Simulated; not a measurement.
# 1T-HgClI monolayer in a perpendicular field

Wanted: the out-of-plane response of the 1T-HgClI monolayer. A positive field points along +c.

Program: an electronic-structure code. Level of theory: plane-wave DFT, PBE-D3(BJ), built-in PAW, in the first sound run; inputs show where later runs differ. Results are calculated unless marked as measured.

Report form: the programs' logs are mostly left out.

## 1. The structure

The cell holds 3 atoms: 1 I, 1 Hg and 1 Cl. Cell: a = 3.451 Å, b = 3.451 Å, c = 36.806 Å, α = 90.0°, β = 90.0°, γ = 120.0°. Vacuum lies along c.

## 2. Relaxation

The starting cell is a guess, so the in-plane lattice and the atoms are relaxed first, with the slab cut off from its images along the normal.

input.yaml reads:

```yaml
crystal:
  lattice:
    - [3.450814, 0.0, 0.0]
    - [-1.725407, 2.9884925877, 0.0]
    - [0.0, 0.0, 36.8056101201]
  atoms:
    - { symbol: I, position: [0.6666666667, 0.3333333333, 0.4605276192] }
    - { symbol: Hg, position: [0.0, 0.0, 0.5085768318] }
    - { symbol: Cl, position: [0.3333333333, 0.6666666667, 0.5394723808] }
  periodic: [true, true, false]
kpoints:
  mp_grid: { grid: [12, 12, 1] }
hamiltonian:
  xc: pbe
  dispersion: d3bj
scf:
  occupations: { method: fermi_dirac, width: 0.05 }
  convergence: { dr2_threshold: 1.0e-09 }
relax:
  f_tol: 0.004
  max_steps: 90
  cell: {}
output:
  write_potential: true
  write_density: true
  volumetric_format: npy
```

Started as:

```
$ dft run input.yaml --threads 4 --pin off --max-ram 6144MiB --backend cpu --events-out ev --progress --plain --runs-dir out
```

The job ended after 42 s (4 threads of Intel Xeon 6975P-C (Granite Rapids), shared host; peak memory 1.1 GiB; 2.7 min of CPU time).

The steps of the relaxation:

```tsv
step	energy less that of the first step (eV)	largest force component (eV/Å)	volume (Å³)
1	0.0000	6.5623	379.57
2	-2.0619	3.6130	391.57
3	-3.2827	1.3378	430.45
4	-3.7206	0.4453	470.72
5	-3.8581	0.1126	512.36
6	-3.8610	0.0569	518.76
7	-3.8611	0.0434	518.38
8	-3.8614	0.0024	518.26
9*	-3.9100	0.0025	518.26
10	-3.9268	0.0009	533.62
11	-3.9305	0.0027	544.91
12*	-3.9311	0.0028	544.91
```

Relaxation steps marked * repeat the geometry before them on a plane-wave basis chosen anew for their cell, so energy and pressure can jump there.

The run keeps the 6 symmetry operations that it works with, so distortions that break them were not tested.

```tsv
cell as run	before	after	change
a (Å)	3.451	4.135	+19.8 %
b (Å)	3.451	4.135	+19.8 %
```

The atoms that moved most (Å, along periodic axes as changes of fractional coordinates times the final cell, across vacuum about the mean position):

```tsv
atom	dx	dy	dz	length
Cl3	0.000	0.000	0.186	0.186
I1	0.000	0.000	-0.111	0.111
Hg2	0.000	0.000	-0.075	0.075
```

The relaxed structure:

```
I Hg Cl
1.0
     4.13465    0.00000    0.00000
    -2.06733    3.58071    0.00000
     0.00000    0.00000   36.80561
I Hg Cl
1 1 1
Cartesian
  2.0673 1.1936 16.8388
  0.0000 0.0000 18.6435
  0.0000 2.3871 20.0417
```

The lattice constant a goes from 3.451 to 4.135 Å.

## 3. Single point, field 0

A sawtooth potential applies the field, turning back in the middle of the vacuum. With the dipole correction the typed value is the field outside the slab. The induced dipole is small, so the SCF threshold is tight.

The cell differs from the one that the last finished run ended in (c 36.806 → 21.203 Å).

input.yaml reads:

```yaml
crystal:
  lattice:
    - [4.1346503928, 0.0, 0.0]
    - [-2.0673251964, 3.5807122759, 0.0]
    - [0.0, 0.0, 21.2029045051]
  atoms:
    - { symbol: I, position: [0.6666666667, 0.3333333333, 0.4244701474] }
    - { symbol: Hg, position: [0.0, 0.0, 0.5095870812] }
    - { symbol: Cl, position: [0.3333333333, 0.6666666667, 0.5755298526] }
kpoints:
  mp_grid: { grid: [18, 18, 1] }
  band_path:
    path: [[0, 0, 0], [0.5, 0, 0], [0.33333333, 0.33333333, 0], [0, 0, 0]]
    npoints: 16
hamiltonian:
  xc: pbe
  dispersion: d3bj
scf:
  occupations: { method: fermi_dirac, width: 0.02585 }
  convergence: { dr2_threshold: 1.0e-10 }
efield:
  axis: 3
  dipole_correction: true
  ramp_position: 0.97
  ramp_width: 0.06
  amplitude: 0
output:
  dos: { projected: true, e_range: [-6, 5] }
  bader: true
  write_potential: true
  write_density: true
  volumetric_format: npy
  elf: true
```

Wall time 9.6 s (4 threads); peak memory 0.91 GiB; 37 s of CPU time.

Numbers from this step:

| Quantity | Value |
| --- | --- |
| gap on the k-mesh | 1.590 eV |
| dipole along the normal | -0.06521 e·Å |
| gap along the path | 1.590 eV |
| smallest direct gap along the path | 1.590 eV |
| step between the vacuum levels | 0.7971 eV |
| ionisation energy, upper face | 6.725 eV |
| electron affinity, upper face | 5.136 eV |
| ionisation energy, lower face | 5.928 eV |
| gap, the smaller of path and mesh | 1.590 eV |

Running mean over a fixed 2.5 Å (it still follows the layers) of the planar mean; the ramp of the sawtooth is left out. Electron's electrostatic potential energy less the Fermi level against z:

```tsv
z (Å)	electron's electrostatic potential energy less the Fermi level (eV)
3.0	5.13
3.5	5.13
4.0	5.13
4.5	5.13
5.0	5.13
5.5	5.12
6.0	5.09
6.5	4.95
7.0	4.35
7.5	3.12
8.0	1.86
8.5	0.452
9.0	-0.929
9.5	-2.46
10.0	-3.46
10.5	-3.96
11.0	-4.25
11.5	-4.07
12.0	-2.28
12.5	0.0136
13.0	1.92
13.5	3.80
14.0	5.31
14.5	5.81
15.0	5.91
15.5	5.93
16.0	5.93
16.5	5.93
17.0	5.93
17.5	5.93
18.0	5.93
```

The density of states has structure finer than the step of the table below, so its rows give means over 0.2 eV, whole bins alone (the curve runs from -6 to 2.79 eV). Peaks (eV: height): -5.17: 9.81, -2.88: 8.83, -2.25: 6.41, -1.81: 8.24, -1.56: 6.52, -1.48: 15.1, 1.31: 7.64.

Table of density of states by energy, zero at the Fermi level of the run, which the smearing sets inside the gap; means over each step:

```tsv
energy (eV)	density of states (states/eV a cell)
-5.6	0
-5.4	0.695
-5.2	5.04
-5.0	2.42
-4.8	1.66
-4.6	0.312
-4.4	0
-4.2	0
-4.0	1.37
-3.8	2.01
-3.6	2.45
-3.4	3.10
-3.2	3.43
-3.0	4.65
-2.8	5.40
-2.6	3.40
-2.4	2.45
-2.2	1.58
-2.0	0.664
-1.8	5.54
-1.6	4.28
-1.4	4.60
-1.2	3.19
-1.0	1.69
-0.8	0.571
-0.6	0
-0.4	0
-0.2	0
0.0	0
0.2	0
0.4	0
0.6	0
0.8	0.715
1.0	2.17
1.2	4.85
1.4	1.98
1.6	0
```

Projected DOS per atom over height of the atomic layer and energy from the Fermi level. Layers: I Hg Cl from below.

Ten even steps from '_' (0.00 states/eV) to '@' (3.28 states/eV), each cell a mean:
```
______
______
______
::--..
..--..
______
______
______
______
==____
%%__::
##__--
..__::
::__##
==__@@
::__++
::__--
______
______
::==::
__::..
______
```
Columns: height of the atomic layer (Å) from 9 to 12.2 (not evenly spaced); rows upwards: energy from the Fermi level (eV) from -5.96 to 2.77.

Electronic bands along the path, in eV, zero at the Fermi level of the run, which the smearing sets inside the gap:

```tsv
point	band 19	band 20	band 21	band 22	band 23	band 24	band 25	band 26
Γ	-2.40	-2.34	-0.80	-0.80	0.79	3.86	4.80	5.56
halfway	-2.67	-2.41	-1.88	-1.06	1.30	4.35	5.32	6.02
M	-3.03	-2.90	-1.56	-1.21	0.80	4.39	5.86	6.36
halfway	-3.29	-2.92	-1.71	-1.49	1.10	5.06	5.82	6.28
K	-3.38	-3.28	-1.98	-1.47	1.28	5.24	5.90	6.61
halfway	-3.06	-2.39	-1.79	-1.36	1.38	4.83	5.26	6.15
Γ	-2.40	-2.34	-0.80	-0.80	0.79	3.86	4.80	5.56
```

Electrostatic potential energy in the ca plane at fractional y = 0.000, with atoms of Hg within 0.2 Å of it. With pseudopotentials it is smooth inside the atoms' cores, unlike the true potential.

Ten even steps from '0' (-35 eV) to '9' (4 eV), each cell a mean:
```
99999999999999999710000689999999999999999999
99999999999999999851003799999999999999999999
99999999999999999886567899999999999999999999
99999999999999888888889999999999999999999999
99999999999998878899999999999999999999999999
99999999999998877899999999999999999999999999
99999999999999888899999999999999999999999999
99999999999999988888778999999999999999999999
99999999999999999873236899999999999999999999
99999999999999999730001689999999999999999999
99999999999999998710000589999999999999999999
```
Columns run along c (16.0 Å, from fractional 0.17 to 0.92 of the cell; values clipped at the 3rd and 97th percentile), rows up along a (4.1 Å). Atoms in or near the plane, at fractional coordinates: Hg at (0.51, 0.00).

Valence density in the ca plane at fractional y = 0.000, with atoms of Hg within 0.2 Å of it. It is the smooth field of the valence electrons, not physical close to the nuclei.

Ten steps, logarithmic in the rise over the least value, from '0' (0 e/Å³) to '9' (14 e/Å³), each cell a mean:
```
00000000000000000000024799741000000000000000
00000000000000000000113577531000000000000000
00000000000000000001112233211000000000000000
00000000000000000112211111111100000000000000
00000000000000000122221100111110000000000000
00000000000000000122221100112110000000000000
00000000000000000112221111111110000000000000
00000000000000000011111222211100000000000000
00000000000000000001112455421000000000000000
00000000000000000000014788741000000000000000
00000000000000000000025899852000000000000000
```
Columns run along c (16.0 Å, from fractional 0.09 to 0.84 of the cell), rows up along a (4.1 Å). Atoms in or near the plane, at fractional coordinates: Hg at (0.51, 0.00).

ELF in the ca plane at fractional y = 0.000, with atoms of Hg within 0.2 Å of it. It is the smooth field of the valence electrons, not physical close to the nuclei.

Values, 6 rows by 16 columns, each cell a mean:
```
0.00 0.00 0.00 0.00 0.00 0.01 0.05 0.14 0.43 0.49 0.14 0.01 0.00 0.00 0.00 0.00
0.00 0.00 0.00 0.00 0.01 0.11 0.42 0.44 0.24 0.22 0.23 0.16 0.02 0.00 0.00 0.00
0.00 0.00 0.00 0.00 0.02 0.30 0.71 0.70 0.28 0.19 0.62 0.43 0.07 0.00 0.00 0.00
0.00 0.00 0.00 0.00 0.02 0.26 0.68 0.68 0.25 0.17 0.54 0.38 0.06 0.00 0.00 0.00
0.00 0.00 0.00 0.00 0.00 0.06 0.28 0.31 0.28 0.30 0.15 0.08 0.01 0.00 0.00 0.00
0.00 0.00 0.00 0.00 0.00 0.00 0.02 0.13 0.48 0.54 0.16 0.01 0.00 0.00 0.00 0.00
```
Columns run along c (16.0 Å, from fractional 0.09 to 0.84 of the cell), rows up along a (4.1 Å). Atoms in or near the plane, at fractional coordinates: Hg at (0.51, 0.00).

The gap is 1.59 eV, with the valence edge 6.73 eV and the conduction edge 5.14 eV under the upper vacuum level. Spin-orbit coupling, left out in this run, matters for the bands of elements this heavy.

## 4. Single point, field 0.03 V/Å

Edit input.yaml of step 3 so:

```diff
@@ -25,6 +25,4 @@
   ramp_width: 0.06
-  amplitude: 0
+  amplitude: 0.03
 output:
-  dos: { projected: true, e_range: [-6, 5] }
-  bader: true
   write_potential: true
@@ -32,2 +30 @@
   volumetric_format: npy
-  elf: true
```

Wall time 7.2 s (4 threads); peak memory 0.89 GiB.

The dipole is -0.0533 e·Å, 0.0119 e·Å from its value without field, and the gap 1.593 eV.

## 5. Atoms held, field -0.03 V/Å

Edit input.yaml of step 4 so:

```diff
@@ -25,3 +25,3 @@
   ramp_width: 0.06
-  amplitude: 0.03
+  amplitude: -0.03
 output:
```

Wall time 7.5 s (4 threads); peak memory 0.88 GiB; 28 s of CPU time.

The dipole is -0.0771 e·Å, -0.0119 e·Å from its value without field, and the gap 1.586 eV.

## 6. Single point, field 0.15 V/Å

Edit input.yaml of step 5 so:

```diff
@@ -25,3 +25,3 @@
   ramp_width: 0.06
-  amplitude: -0.03
+  amplitude: 0.15
 output:
```

It took 7.3 s on 4 threads; peak memory 0.88 GiB; 28 s of CPU time.

The dipole is -0.00552 e·Å, 0.0597 e·Å from its value without field, and the gap 1.606 eV.

## 7. Single point, field 0.25 V/Å

Edit input.yaml of step 6 so:

```diff
@@ -25,3 +25,3 @@
   ramp_width: 0.06
-  amplitude: 0.15
+  amplitude: 0.25
 output:
```

It took 7.5 s on 4 threads; peak memory 0.88 GiB; 28 s of CPU time.

The dipole is 0.0343 e·Å, 0.0996 e·Å from its value without field, and the gap 1.616 eV.

## 8. Atoms held, field -0.25 V/Å

Edit input.yaml of step 7 so:

```diff
@@ -25,4 +25,6 @@
   ramp_width: 0.06
-  amplitude: 0.25
+  amplitude: -0.25
 output:
+  dos: { projected: true, e_range: [-6, 5] }
+  bader: true
   write_potential: true
@@ -30 +32,2 @@
   volumetric_format: npy
+  elf: true
```

Elapsed: 10 s, on 4 threads; peak memory 0.89 GiB; 39 s of CPU time.

The dipole is -0.165 e·Å, -0.0993 e·Å from its value without field, and the gap 1.560 eV.

## 9. Response, atoms held

This step: plane-wave DFT, PBE-D3(BJ), built-in PAW; response to a field along the normal, atoms held.

The dipoles give the slope, and the difference of two potentials shows where the field is screened.

This step gave:

```yaml
equivalent_conductor_thickness_p_eps_0ae: 4.860 Å
distance_between_the_outer_atoms: 3.203 Å
```

The dipole of the cell by applied field:

```tsv
applied field (V/Å)	dipole of the cell (e·Å)
-0.250	-0.165
-0.030	-0.0771
0.000	-0.0652
0.030	-0.0533
0.150	-0.00552
0.250	0.0343
```

Local field over the applied field, running mean. From the potentials at -0.03 and 0.03 V/Å; running mean over 2.5 Å. Table of local field over applied field by z:

```tsv
z (Å)	local field over applied field
4.5	0.998
5.0	0.995
5.5	0.985
6.0	0.958
6.5	0.894
7.0	0.774
7.5	0.612
8.0	0.435
8.5	0.270
9.0	0.148
9.5	0.0965
10.0	0.0920
10.5	0.104
11.0	0.129
11.5	0.174
12.0	0.254
12.5	0.380
13.0	0.539
13.5	0.701
14.0	0.840
14.5	0.933
15.0	0.977
15.5	0.993
16.0	0.998
16.5	0.999
17.0	1.000
```

Electrons, planar mean, per unit field. Induced electron density against z:

z (Å), induced electron density (e/Å³ per V/Å) and a bar from the least value:
```
     4.12    0.00000 ##############
     4.42    0.00000 ##############
     4.86    0.00001 ##############
     5.15    0.00003 ##############
     5.60    0.00008 ##############
     5.89    0.00015 ###############
     6.18    0.00029 ###############
     6.63    0.00069 #################
     6.92    0.00119 ###################
     7.21    0.00193 #######################
     7.66    0.00322 #############################
     7.95    0.00347 ##############################
     8.39    0.00182 ######################
     8.69    0.00127 ####################
     8.98    0.00075 #################
     9.42    0.00007 ##############
     9.72   -0.00022 #############
    10.01   -0.00073 ##########
    10.45   -0.00072 ##########
    10.75   -0.00027 #############
    11.19    0.00049 ################
    11.48    0.00013 ##############
    11.78   -0.00057 ###########
    12.22   -0.00137 #######
    12.52   -0.00196 #####
    12.81   -0.00286 
    13.25   -0.00295 
    13.55   -0.00206 ####
    13.99   -0.00093 #########
    14.28   -0.00050 ###########
    14.58   -0.00026 #############
    15.02   -0.00009 #############
    15.31   -0.00004 ##############
    15.61   -0.00002 ##############
    16.05   -0.00001 ##############
    16.34    0.00000 ##############
    16.79    0.00000 ##############
    17.08    0.00000 ##############
```

The smaller of the gaps on the path and on the k-mesh, counted as 0 under 0.03 eV. Table of gap by applied field:

```tsv
applied field (V/Å)	gap (eV)
-0.250	1.56
-0.030	1.59
0.000	1.59
0.030	1.59
0.150	1.61
0.250	1.62
```

By hand: between -0.03 and 0.03 V/Å the dipole changes by 0.02386 e·Å, a slope of 0.3976 e·Å²/V. A perfect conductor of thickness t has p = ε₀AEt, so t = 180.95 × 0.3976 / 14.805 = 4.86 Å (e/ε₀ = 180.95 V·Å, A in Å²).

The induced dipole is that of a conductor 4.86 Å thick.

## 10. Field on, atoms free, field 0.1 V/Å

This step: plane-wave DFT, PBE-D3(BJ), built-in PAW.

Now the atoms may follow the field. A weak field makes forces of meV/Å to tens of meV/Å, so the force tolerance is set well below the usual one.

input.yaml, the sections that differ from step 8:

```yaml
kpoints:
  mp_grid: { grid: [12, 12, 1] }
efield:
  axis: 3
  dipole_correction: true
  ramp_position: 0.97
  ramp_width: 0.06
  amplitude: 0.1
relax:
  f_tol: 0.001
  max_steps: 60
output:
  write_potential: true
  write_density: true
  volumetric_format: npy
# crystal, hamiltonian, scf: as in step 8
```

Run time: 6.8 s. Hardware: 4 threads; peak memory 0.77 GiB.

No atom moved by 0.005 Å in the relaxation.

Numbers from this step:

| Item | Value |
| --- | --- |
| gap on the k-mesh | 1.584 eV |
| dipole along the normal | -0.02293 e·Å |

The relaxation took 4 steps and lowered the energy by 1.2e-4 eV; the largest force on the free atoms ends at 7.7e-5 eV/Å.

The dipole is -0.0229 e·Å, 0.0423 e·Å from its value without field, and the gap on the mesh 1.584 eV.

## 11. Field on, atoms free, field -0.1 V/Å

The opposite sign, again from the field-free geometry; the difference of the two cancels what relaxes without a field.

Edit input.yaml of step 10 so:

```diff
@@ -22,3 +22,3 @@
   ramp_width: 0.06
-  amplitude: 0.1
+  amplitude: -0.1
 relax:
```

The job ended after 6.8 s (4 threads; peak memory 0.78 GiB; 25 s of CPU time).

Hardly anything moved in the relaxation; the energy changed by under 0.2 meV an atom.

Numbers from this step:

```yaml
gap_on_the_k_mesh: 1.593 eV
dipole_along_the_normal: -0.1079 e·Å
```

The relaxation took 4 steps and lowered the energy by 1.6e-4 eV; the largest force on the free atoms ends at 9.6e-5 eV/Å.

The dipole is -0.108 e·Å, -0.0427 e·Å from its value without field, and the gap on the mesh 1.593 eV.

## 12. Response, atoms relaxed

This step: plane-wave DFT, PBE-D3(BJ), built-in PAW; response to a field along the normal, atoms relaxed.

The same analysis on the two relaxed runs holds the ionic part too; their mesh is coarser, so small differences from the held value can come from that.

This step gave:

| Item | Value |
| --- | --- |
| equivalent conductor thickness p/(ε₀AE) | 5.194 Å |
| distance between the outer atoms | 3.206 Å |

Dipole of the cell against applied field:

```tsv
applied field (V/Å)	dipole of the cell (e·Å)
-0.1000	-0.108
0.1000	-0.0229
```

Local field over the applied field, running mean. From the potentials at -0.1 and 0.1 V/Å; running mean over 2.5 Å. The local field over applied field by z:

z (Å), local field over applied field and a bar from the least value:
```
      4.5      0.998 ##############################
      5.0      0.995 ##############################
      5.5      0.985 ##############################
      6.0      0.956 #############################
      6.5      0.881 ###########################
      7.0      0.753 ########################
      7.5      0.634 ######################
      8.0      0.463 ##################
      8.5      0.406 #################
      9.0      0.356 ###############
      9.5      0.083 #########
     10.0     -0.235 ##
     10.5     -0.319 
     11.0     -0.150 ####
     11.5     -0.015 #######
     12.0      0.198 ############
     12.5      0.559 ####################
     13.0      0.803 ##########################
     13.5      0.713 #######################
     14.0      0.701 #######################
     14.5      0.890 ############################
     15.0      0.970 #############################
     15.5      0.991 ##############################
     16.0      0.998 ##############################
     16.5      0.999 ##############################
     17.0      1.000 ##############################
```

Electrons, planar mean, per unit field. The induced electron density by z:

```tsv
z (Å)	induced electron density (e/Å³ per V/Å)
4.5	6.0e-6
5.0	2.2e-5
5.5	6.6e-5
6.0	2.0e-4
6.5	5.8e-4
7.0	0.00154
7.5	0.00356
8.0	0.00601
8.5	0.0160
9.0	1.5e-4
9.5	-0.0191
10.0	-0.0388
10.5	-0.0726
11.0	0.0587
11.5	0.0670
12.0	0.00698
12.5	-0.00507
13.0	-0.0150
13.5	-0.00501
14.0	-0.00139
14.5	-4.0e-4
15.0	-1.1e-4
15.5	-3.2e-5
16.0	-8.9e-6
16.5	-2.7e-7
```

The induced dipole is that of a conductor 5.19 Å thick.

[end of part 1 of 2]

[Logs are printed without paths, hosts, clocks, repeated set-up lines and the standing remarks that a program may print on its own settings, such as how far it seeks lower states.]

[Hosts, paths, dates, database ids (printed as entryN), source tags and the programs' standing remarks are cut or masked in the printed files.]

[Maps of the electrostatic potential energy from the program leave out the sawtooth potential of an applied field or a dipole correction, so their vacuum need not be flat; planar profiles and work functions include it.]

[The density of states shown here was stored with 400 of the rows of the run's finer table, so its peaks can read low, often by over a quarter, or be missed, and its means over a window can be off by a tenth or more.]
